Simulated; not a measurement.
# Simulated STM of Ir(511), part 3 of 4

What would an STM show on Ir(511) at several biases?

Plane-wave DFT, PBE, built-in PAW (the session's first sound run).

So far, work function, upper face (eV): step 2 (relaxation) 5.35.

## (3) Band densities for the images (continued)

Level of this step: plane-wave DFT, PBE, built-in PAW; Tersoff-Hamann images.

Band density in the cb plane at fractional x = 0.039, with atoms of Ir within 0.2 Å of it.

Ten steps, logarithmic in the rise over the least value, from '0' (0.00 Å⁻³) to '9' (0.41 Å⁻³), each cell a mean:
```
00000122344346775323443224676544433210000000
00000012233468898633443333443345543210000000
00000001123579999743343456532456654321000000
00000000123578998632234678743566654321000000
00000000123456776433335789854566654321000000
00000000123445544456545789753455554310000000
00000001234555434577645788753344443210000000
00000001345677544687654566444444432110000000
00000012356788744688643333467775432100000000
00000012356778643566543323689987542100000000
00000012345677532344345543689988642100000000
00000012234555434543345653589987642100000000
00000012233333467874345543357776532100000000
00000122333324689986445543345555421000000000
00000123444434799997433334555554321000000000
00001134555544689887411246787654211000000000
00001234555533478765311368999874311000000000
00001134555432356543332369999975321000000000
00000123444333454322343247888764322100000000
```
Columns run along c (16.0 Å, from fractional 0.20 to 0.85 of the cell), rows up along b (7.2 Å). Atoms in or near the plane, at fractional coordinates: Ir at (0.44, 0.23), Ir at (0.59, 0.08).

By hand: a state at energy E under a flat barrier decays with κ = 0.512 √(barrier in eV) Å⁻¹. For the window at +0.1 V the mean barrier is 5.34 − (+0.05) = 5.29 eV, so κ = 1.18 Å⁻¹ for states at the zone centre; the fit gives 1.27 Å⁻¹. It is larger, as for states with momentum along the surface, which decay faster.

Over the biases and setpoints the corrugation runs from 0.56 to 1.2 Å.

## (4) Another functional: hamiltonian.xc = "r2scan"

This step: plane-wave DFT, r2SCAN, built-in PAW; Tersoff-Hamann images, but for the change named below.

The geometry is kept and the functional is r2SCAN; other changes against the main runs: but for the change named below files and cutoff 420 → 500.

input.yaml

```yaml
crystal:
  lattice:
    - [2.71529004, 0.0, 0.0]
    - [-1.35764502, 7.05453046, 0.0]
    - [0.0, 0.0, 24.3900834456]
  atoms:
    - { symbol: Ir, position: [0.555555555, 0.11111111, 0.3485022927] }
    - { symbol: Ir, position: [0.74074074, 0.48148148, 0.3788018342] }
    - { symbol: Ir, position: [0.925925925, 0.85185185, 0.4091013756] }
    - { symbol: Ir, position: [0.1131995307, 0.2257002259, 0.4371363092] }
    - { symbol: Ir, position: [0.2981487228, 0.5965871655, 0.4676236209] }
    - { symbol: Ir, position: [0.482595301, 0.9648567964, 0.50008872] }
    - { symbol: Ir, position: [0.6644527537, 0.3275613683, 0.5297544357] }
    - { symbol: Ir, position: [0.8498859951, 0.6993799874, 0.5592240125] }
    - { symbol: Ir, position: [0.0392214176, 0.0776020859, 0.5943677314] }
    - { symbol: Ir, position: [0.2233356061, 0.4456537128, 0.6178578876] }
    - { symbol: Ir, position: [0.4070051192, 0.8135395597, 0.6463295709] }
kpoints:
  mp_grid: { grid: [22, 10, 1] }
hamiltonian:
  xc: r2scan
scf:
  occupations: { method: fermi_dirac, width: 0.05 }
  convergence: { dr2_threshold: 1.0e-09 }
  n_extra_bands: 23
efield:
  axis: 3
  dipole_correction: true
  ramp_position: 0.97
  ramp_width: 0.06
output:
  band_densities: [{ e_range: [-0.5, 0] }, { e_range: [0, 0.5] }]
  write_potential: true
  write_density: true
  volumetric_format: npy
```

Command:

```console
$ dft run input.yaml --threads 4 --pin off --max-ram 12288MiB --backend cpu --events-out ev --progress --plain --runs-dir out
```

Numbers of over 12 decimals in the logs are rounded to 6 here.

Output:

```text
[...]
Crystal: 11 atoms, lattice volume = 467.194 Å³
Basis set: ecut = 500 eV, 11773 PW (Γ), exchange–correlation on 80×216×720 points (64 copies of the dense FFT grid, shifted against one another)
Bands: 117, of which v1, the nominal top of the filled ones, is band 94 counted from 1 (93 counted from 0)
Symmetry: 1 space group operations
[...]
k-points: 112 of 220 (time reversal used)
[...]
SCF iter   1: F=—  HF=-131427.921945 eV  |F-HF|=—  |Δ(HF+E_count)|=         —  Δρ=9.45e-3  dr2=1.52e0  dr2_τ=3.58e-1  ethr=1.77e-3  p=-0.010 e·Å  D=-3.98e-3 V/Å  ΔV_dip=0.10 eV  dr2_dipole=9.76e-2  V_vac-E_F(+/−)=5.34/5.24 eV  ⟨swp⟩=8.0  Hψ=56320  notcnv=0  defer=560
[...]
SCF iter  17: F=-131428.176446 eV  HF=-131428.176446 eV  |F-HF|=5.82e-10  |Δ(HF+E_count)|=  1.16e-10  Δρ=2.09e-7  dr2=7.86e-10  dr2_τ=3.59e-11  ethr=1.00e-12  p=-0.008 e·Å  D=-3.24e-3 V/Å  ΔV_dip=0.08 eV  dr2_dipole=1.45e-11  V_vac-E_F(+/−)=5.40/5.32 eV  ⟨swp⟩=2.0  Hψ=20196  notcnv=0
SCF 1 converged in 17 iterations: F = -131428.176446 eV  dr2 = 7.86e-10
[...]
SCF converged after 17 iterations
an eigenvalue changed by more than its tolerance at an iteration that met the thresholds in force, so the SCF went on 2 times, its first undamped step at iteration 12: the last check found none over its tolerance
Free energy (F): -131428.176446 eV
[...]
Internal energy: -131428.063969 eV  (E = F + TS)
E sigma→0 (E₀):  -131428.120208 eV
Entropy (-TS):   -0.112477 eV (-10.225 meV/atom)
Fermi energy:    4.887048 eV
Dipole field:    D = -0.003238 V/Å  (p = -0.008360 e·Å, saw-weighted, corrected)
Work function:   Φ+ = 5.4009 eV   Φ− = 5.3219 eV
[...]
--- Band table (eV; the first three rows and the last of 112) ---
  k-point 0: bands = [... 90 lower, 4.1678, 4.2516, 4.3959, 4.5238, 4.7478, 4.8563, 5.2991, 5.3059, ... 19 higher]
  k-point 1: bands = [... 90 lower, 4.1409, 4.4154, 4.4373, 4.5395, 4.6805, 4.9311, 5.2922, 5.2972, ... 19 higher]
  k-point 2: bands = [... 90 lower, 4.3551, 4.3691, 4.5794, 4.6333, 4.6888, 5.0289, 5.1513, 5.1848, ... 19 higher]
  k-point 111: bands = [... 90 lower, 5.2560, 5.4090, 5.4972, 5.6892, 5.8787, 6.0520, 6.2350, 6.4149, ... 19 higher]
--- Band densities, each state counted as filled ---
  window                                       electrons  max residual (eV)  cut levels
  e_range: [-0.5, 0]                            6.681818             4.9e-6           0
  e_range: [0, 0.5]                             6.881818             3.6e-4           0
```

Run time: 13 min. Hardware: 4 threads of Arm Neoverse V1, shared host; peak memory 7.8 GiB; 51 min of CPU time.

This step gave:

| Item | Value |
| --- | --- |
| energy at zero smearing | -131428.1202 eV |
| work function, upper face | 5.401 eV |
| work function, lower face | 5.322 eV |
| dipole along the normal | -0.008360 e·Å |
| decay constant at -0.5 V | 1.326 Å⁻¹ |
| decay constant at +0.5 V | 1.255 Å⁻¹ |
| step between the vacuum levels | 0.07897 eV |

Tip height over the top atom over a1 and a2. Constant current at the density 1.050e-04 e/Å^3, sample bias -0.5 V.

Values in Å, 12 rows by 16 columns, each cell a mean:
```
3.14 3.15 3.15 3.16 3.17 3.18 3.18 3.18 3.18 3.18 3.18 3.17 3.16 3.15 3.15 3.14
3.27 3.27 3.28 3.29 3.30 3.31 3.31 3.31 3.31 3.30 3.29 3.29 3.28 3.27 3.26 3.26
3.28 3.29 3.30 3.31 3.32 3.33 3.33 3.33 3.32 3.31 3.31 3.29 3.28 3.28 3.27 3.28
3.20 3.21 3.22 3.23 3.24 3.25 3.25 3.24 3.23 3.22 3.21 3.20 3.18 3.18 3.18 3.18
3.00 3.02 3.04 3.05 3.06 3.06 3.06 3.05 3.03 3.01 2.99 2.98 2.97 2.97 2.97 2.99
2.79 2.81 2.83 2.84 2.84 2.84 2.83 2.81 2.79 2.77 2.75 2.73 2.72 2.73 2.74 2.76
2.64 2.66 2.67 2.68 2.68 2.67 2.66 2.64 2.61 2.59 2.57 2.56 2.56 2.57 2.59 2.61
2.54 2.56 2.57 2.57 2.56 2.55 2.53 2.52 2.49 2.47 2.46 2.46 2.47 2.48 2.50 2.52
2.43 2.44 2.44 2.44 2.43 2.41 2.40 2.38 2.36 2.35 2.34 2.35 2.36 2.38 2.39 2.41
2.39 2.39 2.39 2.39 2.38 2.37 2.36 2.35 2.34 2.34 2.34 2.34 2.35 2.36 2.37 2.38
2.58 2.58 2.58 2.59 2.59 2.59 2.59 2.59 2.59 2.59 2.59 2.59 2.59 2.59 2.59 2.58
2.90 2.90 2.90 2.91 2.91 2.92 2.93 2.93 2.93 2.93 2.93 2.92 2.91 2.91 2.90 2.90
```
Columns: a1 from 0 to 0.95; rows upwards: a2 from 0 to 0.963.

Tip height over the top atom over a1 and a2. Constant current at the density 1.230e-04 e/Å^3, sample bias +0.5 V.

Ten even steps from '_' (2.22 Å) to '@' (3.35 Å):
```
########%%%%%%%%%%%%%%%%%%%%%%%%%%######
%%%%%%%%%%%%@@@@@@@@@@@@@@%%%%%%%%%%%%%%
@@@@@@@@@@@@@@@@@@@@@@@@@@@@@@@@@@@@@@@@
@@@@@@@@@@@@@@@@@@@@@@@@@@@@@@@@@@@@@@@@
@@@@@@@@@@@@@@@@@@@@@@@@@@@@@@@@@@@@@@@@
@@@@@@@@@@@@@@@@@@@@@@@@@@@@@@@@@@@@@@@@
@@@@@@@@@@@@@@@@@@@@@@@@@@@@@@@@@@@@@@@@
%%%%@@@@@@@@@@@@@@@@@@@@@@%%%%%%%%%%%%%%
%%%%%%%%%%%%%%%%%%%%%%%%%%%%%%%%%%%%%%%%
########################################
********##########**********************
++++****************++++++++++++++++++++
++++++++++++++++++++++==================
========================================
--==============------------------------
--------------------------::::::--------
::--------------::::::::::::::::::::::::
::::::::::::::::::::::............::::::
........................................
__..........____________________________
________________________________________
________________________________________
________..............................__
::::::::::::::::--------------::::::::::
========================================
++++++++++++********************++++++++
********##########################******
```
Columns: a1 from 0 to 0.95; rows upwards: a2 from 0 to 0.963.

The work function comes to 5.40 eV, +0.06 eV from the first level.

## (5) Another functional: hamiltonian.xc = "lda"

This step: plane-wave DFT, LDA, built-in PAW; Tersoff-Hamann images, but for the change named below.

The geometry is kept and the functional is LDA; other changes against the main runs: but for the change named below files.

input.yaml: that of step 4 with these lines changed.

```diff
@@ -20,3 +20,3 @@
 hamiltonian:
-  xc: r2scan
+  xc: lda
 scf:
```

Output:

```text
[...]
Crystal: 11 atoms, lattice volume = 467.194 Å³
Basis set: ecut = 420 eV, 9163 PW (Γ)
Bands: 117, of which v1, the nominal top of the filled ones, is band 94 counted from 1 (93 counted from 0)
Symmetry: 1 space group operations
[...]
k-points: 112 of 220 (time reversal used)
[...]
SCF iter   1: F=—  HF=-128288.507210 eV  |F-HF|=—  |Δ(HF+E_count)|=         —  Δρ=8.03e-3  dr2=1.59e0  ethr=1.77e-3  p=-0.010 e·Å  D=-3.98e-3 V/Å  ΔV_dip=0.10 eV  dr2_dipole=1.05e-1  V_vac-E_F(+/−)=5.36/5.26 eV  ⟨swp⟩=8.0  Hψ=55991  notcnv=0  defer=532
[...]
SCF iter  11: F=-128288.445683 eV  HF=-128288.445683 eV  |F-HF|=8.44e-10  |Δ(HF+E_count)|=   3.07e-9  Δρ=3.62e-7  dr2=9.74e-10  ethr=1.00e-12  p=-0.007 e·Å  D=-2.71e-3 V/Å  ΔV_dip=0.07 eV  dr2_dipole=6.67e-14  V_vac-E_F(+/−)=5.69/5.63 eV  ⟨swp⟩=17.5  Hψ=49882  notcnv=0
SCF 1 converged in 11 iterations: F = -128288.445683 eV  dr2 = 9.74e-10
[...]
SCF converged after 11 iterations
Free energy (F): -128288.445683 eV
[...]
Internal energy: -128288.324233 eV  (E = F + TS)
E sigma→0 (E₀):  -128288.384958 eV
Entropy (-TS):   -0.121449 eV (-11.041 meV/atom)
Fermi energy:    4.658080 eV
Dipole field:    D = -0.002709 V/Å  (p = -0.006994 e·Å, saw-weighted, corrected)
Work function:   Φ+ = 5.6930 eV   Φ− = 5.6269 eV
[...]
--- Band table (eV; the first three rows and the last of 112) ---
  k-point 0: bands = [... 90 lower, 3.9118, 4.0541, 4.2056, 4.3110, 4.5386, 4.6456, 5.0271, 5.0635, ... 19 higher]
  k-point 1: bands = [... 90 lower, 3.9091, 4.1952, 4.2343, 4.3367, 4.4701, 4.7158, 5.0106, 5.0541, ... 19 higher]
  k-point 2: bands = [... 90 lower, 4.1287, 4.1691, 4.3569, 4.4286, 4.4689, 4.8083, 4.8884, 4.9191, ... 19 higher]
  k-point 111: bands = [... 90 lower, 5.0279, 5.2135, 5.2370, 5.4097, 5.6048, 5.7696, 5.9190, 6.1000, ... 19 higher]
--- Band densities, each state counted as filled ---
  window                                       electrons  max residual (eV)  cut levels
  e_range: [-0.5, 0]                            6.954545             5.3e-6           0
  e_range: [0, 0.5]                             7.054545             1.1e-4           0
```

Wall time 5.1 min (4 threads); peak memory 5.7 GiB.

This step gave:

```
energy at zero smearing        : -128288.3850 eV
work function, upper face      : 5.693 eV
work function, lower face      : 5.627 eV
dipole along the normal        : -0.006994 e·Å
decay constant at -0.5 V       : 1.336 Å⁻¹
decay constant at +0.5 V       : 1.274 Å⁻¹
step between the vacuum levels : 0.06608 eV
```

Tip height over the top atom over a1 and a2. Constant current at the density 1.157e-04 e/Å^3, sample bias -0.5 V.

Ten even steps from '_' (2.26 Å) to '@' (3.35 Å):
```
################%%%%%%%%################
%%%%%%%%%%%%%%%%%%%%%%%%%%%%%%%%%%%%%%%%
@@@@@@@@@@@@@@@@@@@@@@@@@@@@@@@@@@@@@@@@
@@@@@@@@@@@@@@@@@@@@@@@@@@@@@@@@@@@@@@@@
@@@@@@@@@@@@@@@@@@@@@@@@@@@@@@@@@@@@@@@@
@@@@@@@@@@@@@@@@@@@@@@@@@@@@@@@@@@@@@@@@
@@@@@@@@@@@@@@@@@@@@@@@@@@@@@@@@@@%%@@@@
%%%%%%%%%%@@@@@@@@%%%%%%%%%%%%%%%%%%%%%%
####%%%%%%%%%%%%%%%%%%%%################
****##################******************
++++****************++++++++++++++++++++
====++++++++++++++++====================
====================--------------------
------------------------::::::::::::----
::--------------::::::::::::::::::::::::
::::::::::::::::::::::............::::::
::::::::::::::..........................
..................________________......
____....________________________________
________________________________________
........________________________________
::::::::::::::::::::::::::::::::::::::::
----------------------------------------
++++++++++++++++++++++++++++++++++++++++
****************************************
```
Columns: a1 from 0 to 0.95; rows upwards: a2 from 0 to 0.96.

Tip height over the top atom over a1 and a2. Constant current at the density 1.286e-04 e/Å^3, sample bias +0.5 V.

Ten even steps from '0' (2.20 Å) to '9' (3.35 Å):
```
77788888888888888777
88888999999999888888
99999999999999999999
99999999999999999999
99999999999999999999
99999999999999999999
99999999999999988888
88888888888888888888
77778888887777777777
66777777777666666666
55666666666555555555
45555555555444444444
44444444444443333344
33344443333333333333
33333333333222222233
22222222222222222222
22222222211111111112
11111111110000001111
00000000000000000000
00000000000000000000
00000000000000000000
11112222222222222222
33333444444444444433
55555556666666655555
66667777777777777666
```
Columns: a1 from 0 to 0.95; rows upwards: a2 from 0 to 0.96.

The work function comes to 5.69 eV, +0.35 eV from the first level.

[end of part 3 of 4]

[Logs are printed without paths, hosts, clocks, repeated set-up lines and the standing remarks that a program may print on its own settings, such as how far it seeks lower states.]

[Hosts, paths, dates, database ids (printed as entryN), source tags and the programs' standing remarks are cut or masked in the printed files.]
